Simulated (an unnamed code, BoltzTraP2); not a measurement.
# GeF2 (invented, started as CdI2): band edges, effective masses and transport

How do electrons and holes move in GeF2 (invented, started as CdI2)? Find the band edges, their curvature and the transport coefficients against doping.

Program: the unnamed code. Level of theory: DFT LDA, scalar-relativistic, plane waves, PAW. Results are calculated unless marked as measured.

This is a report of a sequence of runs, with most program output left out.

## (1) The starting structure

It takes space group P-3m1 (No. 164, trigonal). The conventional cell has a = 2.913 Å, b = 2.913 Å, c = 5.279 Å, α = 90.00°, β = 90.00°, γ = 120.00°. Nearest to Ge lie 6 F at 2.06 Å. F has 3 Ge at 2.06 Å nearest. Farther neighbours and most contacts between anions are not listed.

## (2) A first look on a coarse mesh

A cheap first run: it tells metal from semiconductor and sets the mesh and the occupations of what follows.

File input.yaml:

```yaml
crystal:
  lattice:
    - [2.913278, 0.0, 0.0]
    - [-1.456639, 2.522973, 0.0]
    - [0.0, 0.0, 5.27868]
  atoms:
    - { symbol: Ge, position: [0.0, 0.0, 0.0] }
    - { symbol: F, position: [0.333333, 0.666667, 0.22531] }
    - { symbol: F, position: [0.666667, 0.333333, 0.77469] }
kpoints:
  mp_grid: { grid: [9, 9, 4] }
hamiltonian:
  xc: lda
scf:
  occupations: { method: gaussian, width: 0.1 }
output:
  forces: true
  stress: true
  eigenvalues: true
```

Command:

```sh
$ dft run input.yaml --threads 2 --pin off --max-ram 5120MiB --backend cpu --events-out ev --progress --plain --runs-dir out
```

The job ended after 1.4 s (2 threads of Arm Neoverse V1, shared host; peak memory 0.29 GiB).

A gap read on the k-mesh alone can miss the band edges.

Numbers from this step:

* free energy: -5801.6382 eV
* pressure: 34.26 GPa
* energy per atom: -1933.8794 eV
* volume per atom: 12.93 Å³
* VBM k: 0.3333, 0.3333, -0.5
* CBM k: 0, 0, -0.5
* gap on the ground-state mesh: 1.733 eV
* direct gap on the ground-state mesh: 2.757 eV

Force by atom:

```tsv
atom	x (eV/Å)	y (eV/Å)	z (eV/Å)	size
Ge1	0.00	0.00	0.00	0.00
F2	0.00	0.00	2.52	2.52
F3	0.00	0.00	-2.52	2.52
```

The cell starts compressed (34.3 GPa), and the mesh shows a gap of 1.73 eV.

## (3) Rough relaxation

The start is far from rest, so a rough relaxation on the coarse mesh comes first.

input.yaml, as its differences from that of step 2:

```diff
@@ -19 +19,6 @@
   eigenvalues: true
+relax:
+  adjacent_minimum: "off"
+  f_tol: 0.05
+  max_steps: 80
+  cell: { stress_tol: 0.5 }
```

Run time: 14 s. Hardware: 2 threads; peak memory 0.32 GiB.

The steps of the relaxation:

```tsv
step	energy less that of the first step (eV)	largest force component (eV/Å)	pressure (GPa)	volume (Å³)
1	0.0000	2.5208	34.26	38.80
2	-0.7465	0.6992	12.43	42.77
3	-0.9699	0.0612	1.84	45.85
4	-1.0243	0.0474	-1.22	45.36
5	-1.0609	0.0169	-0.72	43.35
6	-1.0852	0.0181	0.21	41.28
7	-1.0889	0.0084	0.18	40.70
8*	-1.2717	0.0158	5.63	40.70
9	-1.3710	0.0282	1.70	41.81
10	-1.3665	0.0205	-1.52	43.26
11	-1.3763	0.0007	0.04	42.68
12*	-1.4053	0.0011	0.64	42.68
13	-1.4148	0.0103	0.11	41.94
14*	-1.4126	0.0097	0.13	41.94
```

Relaxation steps marked * repeat the geometry before them on a plane-wave basis chosen anew for their cell, so energy and pressure can jump there.

The run keeps the 12 symmetry operations that it works with, so distortions that break them were not tested.

```tsv
cell as run	before	after	change
a (Å)	2.913	3.508	+20.4 %
b (Å)	2.913	3.508	+20.4 %
c (Å)	5.279	3.935	-25.5 %
volume (Å³/atom)	12.93	13.98	+8.1 %
```

The atoms that moved most (Å, as changes of fractional coordinates times the final cell):

```tsv
atom	dx	dy	dz	length
F2	0.000	0.000	0.057	0.057
F3	0.000	0.000	-0.057	0.057
```

Final coordinates:

```xyz
3
Lattice="3.5081 0.0000 0.0000 -1.7540 3.0381 0.0000 0.0000 0.0000 3.9352" Properties=species:S:1:pos:R:3 pbc="T T T"
Ge    0.0000    0.0000    0.0000
F     0.0000    2.0254    0.9435
F     1.7540    1.0127    2.9917
```

Numbers from this step:

```yaml
free_energy: -5803.0508 eV
pressure: 0.1266 GPa
energy_per_atom: -1934.3503 eV
volume_per_atom: 13.98 Å³
gap_on_the_ground_state_mesh: 1.748 eV
direct_gap_on_the_ground_state_mesh: 3.179 eV
```

The relaxation ends with a largest force component of 0.0097 eV/Å and a pressure of 0.13 GPa.

## (4) Relaxation

Band edges move by tens of meV for each per cent of volume, so cell and ions are relaxed before anything is read from the bands.

File input.yaml:

```yaml
crystal:
  lattice:
    - [3.5080791302, 0.0, 0.0]
    - [-1.7540395651, 3.0380856452, 0.0]
    - [0.0, 0.0, 3.9352460372]
  atoms:
    - { symbol: Ge, position: [0.0, 0.0, 0.0] }
    - { symbol: F, position: [0.3333333333, 0.6666666667, 0.2397655316] }
    - { symbol: F, position: [0.6666666667, 0.3333333333, 0.7602344684] }
kpoints:
  mp_grid: { grid: [9, 9, 8] }
hamiltonian:
  xc: lda
scf:
  occupations: { method: gaussian, width: 0.02 }
output:
  forces: true
  stress: true
  eigenvalues: true
relax:
  adjacent_minimum: "off"
  f_tol: 0.005
  max_steps: 80
  cell: { stress_tol: 0.05 }
```

The job ended after 14 s (2 threads; peak memory 0.35 GiB).

Relaxation path:

```tsv
step	energy less that of the first step (eV)	largest force component (eV/Å)	pressure (GPa)	volume (Å³)
1	0.0000	0.0098	0.12	41.94
2	-0.0009	0.0063	-0.04	41.91
3	-0.0022	0.0028	-0.03	41.70
4*	-0.0011	0.0026	-0.08	41.70
5	-0.0022	0.0017	-0.02	41.51
6*	-0.0011	0.0016	-0.04	41.51
7	-0.0016	0.0004	0.00	41.42
8*	-0.0012	0.0004	-0.01	41.42
```

Relaxation steps marked * repeat the geometry before them on a plane-wave basis chosen anew for their cell, so energy and pressure can jump there.

Forces are held to the 12 operations that the run works with; a distortion that breaks them can't arise in this run.

```tsv
conventional cell, symmetrised	before	after	change
a (Å)	3.508	3.526	+0.5 %
b (Å)	3.508	3.526	+0.5 %
c (Å)	3.935	3.848	-2.2 %
volume (Å³/atom)	13.98	13.81	-1.2 %
```

The relaxed structure:

```xyz
3
Lattice="3.5257 0.0000 0.0000 -1.7629 3.0534 0.0000 0.0000 0.0000 3.8477" Properties=species:S:1:pos:R:3 pbc="T T T"
Ge    0.0000    0.0000    0.0000
F     0.0000    2.0356    0.9244
F     1.7629    1.0178    2.9233
```

Numbers from this step:

* free energy: -5803.0522 eV
* pressure: -0.008748 GPa
* energy per atom: -1934.3507 eV
* volume per atom: 13.81 Å³
* gap on the ground-state mesh: 1.699 eV
* direct gap on the ground-state mesh: 3.114 eV

The relaxation ends with a largest force component of 4.4e-4 eV/Å and a pressure of -0.01 GPa.

## (5) Tight relaxation

The runs that follow take small differences, which need a base closer to rest than an ordinary relaxation gives.

File input.yaml:

```yaml
crystal:
  lattice:
    - [3.5257082084, 0.0, 0.0]
    - [-1.7628541042, 3.0533528748, 0.0]
    - [0.0, 0.0, 3.8477103226]
  atoms:
    - { symbol: Ge, position: [0.0, 0.0, 0.0] }
    - { symbol: F, position: [0.3333333333, 0.6666666667, 0.2402373707] }
    - { symbol: F, position: [0.6666666667, 0.3333333333, 0.7597626293] }
kpoints:
  mp_grid: { grid: [9, 9, 8] }
hamiltonian:
  xc: lda
scf:
  occupations: { method: fixed }
output:
  forces: true
  stress: true
  eigenvalues: true
  write_density: true
  write_potential: true
  elf: true
  volumetric_format: npy
relax:
  adjacent_minimum: "off"
  f_tol: 0.001
  max_steps: 60
  cell: { stress_tol: 0.01 }
```

The job ended after 10 s (2 threads; peak memory 0.35 GiB; 20 s of CPU time).

Step by step:

```tsv
step	energy less that of the first step (eV)	largest force component (eV/Å)	pressure (GPa)	volume (Å³)
1	0.0000	0.0004	-0.01	41.42
2	-0.0001	0.0003	0.00	41.40
3	-0.0002	0.0002	0.00	41.39
4*	-0.0001	0.0002	-0.01	41.39
5	-0.0002	0.0001	0.00	41.37
6*	-0.0001	0.0001	0.00	41.37
```

Relaxation steps marked * repeat the geometry before them on a plane-wave basis chosen anew for their cell, so energy and pressure can jump there.

Forces are held to the 12 operations that the run works with; a distortion that breaks them can't arise in this run.

```tsv
conventional cell, symmetrised	before	after	change
a (Å)	3.526	3.526	+0.0 %
b (Å)	3.526	3.526	+0.0 %
c (Å)	3.848	3.842	-0.1 %
volume (Å³/atom)	13.81	13.79	-0.1 %
```

Final coordinates:

```
Ge F
1.0
     3.52628    0.00000    0.00000
    -1.76314    3.05385    0.00000
     0.00000    0.00000    3.84207
Ge F
1 2
Direct
  0.00000 0.00000 0.00000
  0.33333 0.66667 0.24042
  0.66667 0.33333 0.75958
```

This step gave:

| Property | Result |
| --- | --- |
| free energy | -5803.0523 eV |
| pressure | -0.003658 GPa |
| energy per atom | -1934.3508 eV |
| volume per atom | 13.79 Å³ |
| gap on the ground-state mesh | 1.695 eV |
| direct gap on the ground-state mesh | 3.108 eV |

Valence density in the ac plane at fractional y = 0.000, with atoms of Ge within 0.2 Å of it. It is the smooth field of the valence electrons, not physical close to the nuclei.

Ten steps, logarithmic in the rise over the least value, from '0' (0 e/Å³) to '9' (47 e/Å³), each cell a mean:
```
87410000001257
54210000000135
22100000000112
10000000000000
00000000000000
00000000000000
00000000000000
00000000000000
00000000000000
00000000000000
00000000000000
11100000000011
54210000000124
86410000001247
98521000001258
```
Columns run along a (3.5 Å), rows up along c (3.8 Å). Atoms in or near the plane, at fractional coordinates: Ge at (0.00, 0.00).

Electrostatic potential energy in the ac plane at fractional y = 0.000, with atoms of Ge within 0.2 Å of it. With pseudopotentials it is smooth inside the atoms' cores, unlike the true potential.

Values in eV, 15 rows by 14 columns, each cell a mean:
```
-34 -33 -28 -15   0   6   8   9   8   5  -3 -19 -29 -34
-31 -28 -22  -8   3   7   9   9   8   6   1 -12 -23 -29
-21 -18 -10   0   5   8   9   9   8   7   4  -3 -12 -19
 -3  -1   2   5   8   9  10   9   9   9   7   4   1  -2
  4   5   6   8   9  10  10  10  10  10   9   7   6   5
  7   8   8   9  10  11  11  11  11  11  10   9   8   8
  9   9   9  10  11  11  11  11  11  11  11  10   9   9
  9   9  10  10  11  11  11  11  11  11  11  10   9   9
  8   8   9  10  10  11  11  11  11  11  10   9   9   8
  5   6   7   8  10  10  11  11  11  10   9   8   7   6
 -1   0   3   6   8   9   9  10  10   9   8   5   3   0
-16 -12  -5   2   6   8   9   9   9   8   5   1  -7 -13
-30 -27 -20  -7   3   7   9   9   8   6   2 -10 -21 -28
-34 -32 -27 -14   0   6   8   9   8   5  -2 -18 -28 -33
-34 -34 -30 -17  -1   5   8   9   8   5  -4 -21 -31 -34
```
Columns run along a (3.5 Å; values clipped at the 3rd and 97th percentile), rows up along c (3.8 Å). Atoms in or near the plane, at fractional coordinates: Ge at (0.00, 0.00).

ELF in the ac plane at fractional y = 0.000, with atoms of Ge within 0.2 Å of it. It is the smooth field of the valence electrons, not physical close to the nuclei.

Ten even steps from '_' (0.02) to '@' (0.49), each cell a mean:
```
__..++%%==::......::++%%==..
--++####--::::--::::==%%##==
%%@@%%++----++**==::--**%%%%
@@@@##--::--**%%**--::==##@@
%%##==::..--++**++::..::++##
==--..____..::--::..____..--
____________________________
____________________________
::..________......________..
%%**==....--++**==::..::==##
@@@@**--::--**##**--::==##@@
@@@@%%++::--++##++----**%%@@
==**%%##--::------::==##%%++
__::++%%==::......::++%%++..
++__==%%++::______::**##--__
```
Columns run along a (3.5 Å), rows up along c (3.8 Å). Atoms in or near the plane, at fractional coordinates: Ge at (0.00, 0.00).

## (6) Band mesh and path

A mesh of 15×15×12 points at fixed density shows where the extrema lie and feeds the interpolation.

File input.yaml:

```yaml
crystal:
  lattice:
    - [3.5262823959, 0.0, 0.0]
    - [-1.7631411979, 3.0538501357, 0.0]
    - [0.0, 0.0, 3.8420653674]
  atoms:
    - { symbol: Ge, position: [0.0, 0.0, 0.0] }
    - { symbol: F, position: [0.3333333333, 0.6666666667, 0.2404196926] }
    - { symbol: F, position: [0.6666666667, 0.3333333333, 0.7595803074] }
kpoints:
  mp_grid: { grid: [9, 9, 8] }
  band_path:
    path:
      - [[0.0, 0.0, 0.0], [0.5, 0.0, 0.0], [0.33333333, 0.33333333, 0.0], [0.0, 0.0, 0.0], [0.0, 0.0, 0.5], [0.5, 0.0, 0.5], [0.33333333, 0.33333333, 0.5], [0.0, 0.0, 0.5]]
      - [[0.5, 0.0, 0.5], [0.5, 0.0, 0.0]]
      - [[0.33333333, 0.33333333, 0.5], [0.33333333, 0.33333333, 0.0]]
    npoints: 8
hamiltonian:
  xc: lda
scf:
  occupations: { method: gaussian, width: 0.01 }
  n_extra_bands: 9
output:
  eigenvalues: true
  boltztrap: { nscf_kmesh: [15, 15, 12] }
checkpoint:
  read: start.run
  write: ck
  compress: false
  write_wavefunctions: false
  write_every: 100000
```

Run time: 6.5 s. Hardware: 2 threads; peak memory 0.36 GiB.

The electronic bands at the labelled points (eV, zero at the Fermi level of the run; v1 is the highest filled band, c1 the lowest empty one):

```tsv
point	v4	v3	v2	v1	c1	c2	c3
Γ	-4.79	-4.79	-4.14	-3.56	2.75	5.44	5.44
halfway	-5.03	-4.37	-3.78	-2.17	3.50	4.23	5.94
M	-4.83	-4.24	-4.18	-1.24	3.04	5.20	6.38
halfway	-4.77	-4.47	-4.25	-1.15	3.61	5.21	5.81
K	-4.82	-4.46	-4.46	-1.06	4.76	4.76	5.20
halfway	-4.87	-4.54	-3.85	-1.87	3.84	4.02	5.95
Γ	-4.79	-4.79	-4.14	-3.56	2.75	5.44	5.44
halfway	-4.82	-4.82	-4.65	-2.87	1.78	5.41	5.41
A	-4.94	-4.88	-4.88	-2.26	0.85	5.39	5.39
halfway	-4.72	-4.48	-4.22	-1.91	1.57	4.86	5.91
L	-4.73	-4.34	-4.26	-1.28	2.13	4.75	6.38
halfway	-5.32	-4.00	-3.92	-1.08	2.52	4.74	5.84
H	-5.75	-3.79	-3.79	-0.85	2.94	5.03	5.03
halfway	-5.05	-4.16	-4.13	-1.75	1.81	4.77	5.92
A	-4.94	-4.88	-4.88	-2.26	0.85	5.39	5.39
jump to L	-4.73	-4.34	-4.26	-1.28	2.13	4.75	6.38
halfway	-4.75	-4.45	-3.99	-1.26	2.66	4.57	6.38
M	-4.83	-4.24	-4.18	-1.24	3.04	5.20	6.38
jump to H	-5.75	-3.79	-3.79	-0.85	2.94	5.03	5.03
halfway	-5.25	-4.08	-4.08	-0.96	3.76	4.89	4.89
K	-4.82	-4.46	-4.46	-1.06	4.76	4.76	5.20
```

On this path the gap is indirect, 1.70 eV, with the valence top at H and the conduction bottom at A. The least direct gap is 3.11 eV.

## (7) Curvature at the band edges

Central differences along 13 directions give the curvature at each extremum. Two step lengths are used, which the caption names.

input.yaml, the sections that differ from step 6:

```yaml
kpoints:
  mp_grid: { grid: [9, 9, 8] }
output:
  eigenvalues: true
  eigenstates:
    kpoints:
      - [0.0, 0.0, -0.5]
      - [0.004489802, -0.002244901, -0.5]
      - [0.0, 0.003888283, -0.5]
      - [0.0, 0.0, -0.49510813]
      - [0.00317477, 0.001162046, -0.5]
      - [0.00317477, -0.004336816, -0.5]
      - [0.00317477, -0.001587385, -0.496540926]
      - [0.00317477, -0.001587385, -0.503459074]
      [... 98 more points cut here ...]
# crystal, hamiltonian, scf, checkpoint: as in step 6
```

Run time: 3.1 s. Hardware: 2 threads; peak memory 0.33 GiB.

This step gave:

```yaml
gap: 1.695 eV
least_direct_gap_at_the_extrema: 3.108 eV
```

Principal masses from central differences at 0.008 and 0.03 1/Å; none where several bands meet, where no mass tensor could be fitted or where the gap at the point is too small for a parabola. Band extrema:

```tsv
band	point	k1	k2	k3	valleys in the zone	degeneracy	E - E_VBM (eV)	direct gap there (eV)	m1 (m_e)	m2 (m_e)	m3 (m_e)	DOS mass of one valley (m_e)	conductivity mass (m_e)	non-parabolicity (1/eV)
conduction	A	0	0	-0.5	1	1	1.695	3.108	0.528	1.11	1.11	0.866	0.812	-
valence	H	0.3333	0.3333	-0.5	2	1	0	3.791	1.08	1.08	4.55	1.74	1.45	-
```

Cartesian directions of the cell. Directional masses, by row:

```tsv
band	point	branch from the edge	offset from the edge (eV)	m along 100 (m_e)	m along 010 (m_e)	m along 001 (m_e)	m along 110 (m_e)	m along 101 (m_e)	m along 011 (m_e)	m along 111 (m_e)
conduction	A	1	0	1.1	1.1	0.519	1.09	0.723	0.723	0.814
valence	H	1	0	1.08	1.08	4.55	1.08	1.74	1.75	1.45
```

The band alignment (eV, zero at the valence-band maximum):

```tsv
	energy (eV)
conduction A	1.70
valence H	0.00
```

The refined gap is 1.695 eV, within a few meV of the value on the ground-state mesh.

[end of part 1 of 2]

[Launcher and loader lines and one remark on files are left out of these logs.]

[Logs are printed without paths, hosts, clocks, repeated set-up lines and the standing remarks that a program may print on its own settings, such as how far it seeks lower states.]

[Hosts, paths, dates, database ids (printed as entryN), source tags and the programs' standing remarks are cut or masked in the printed files.]
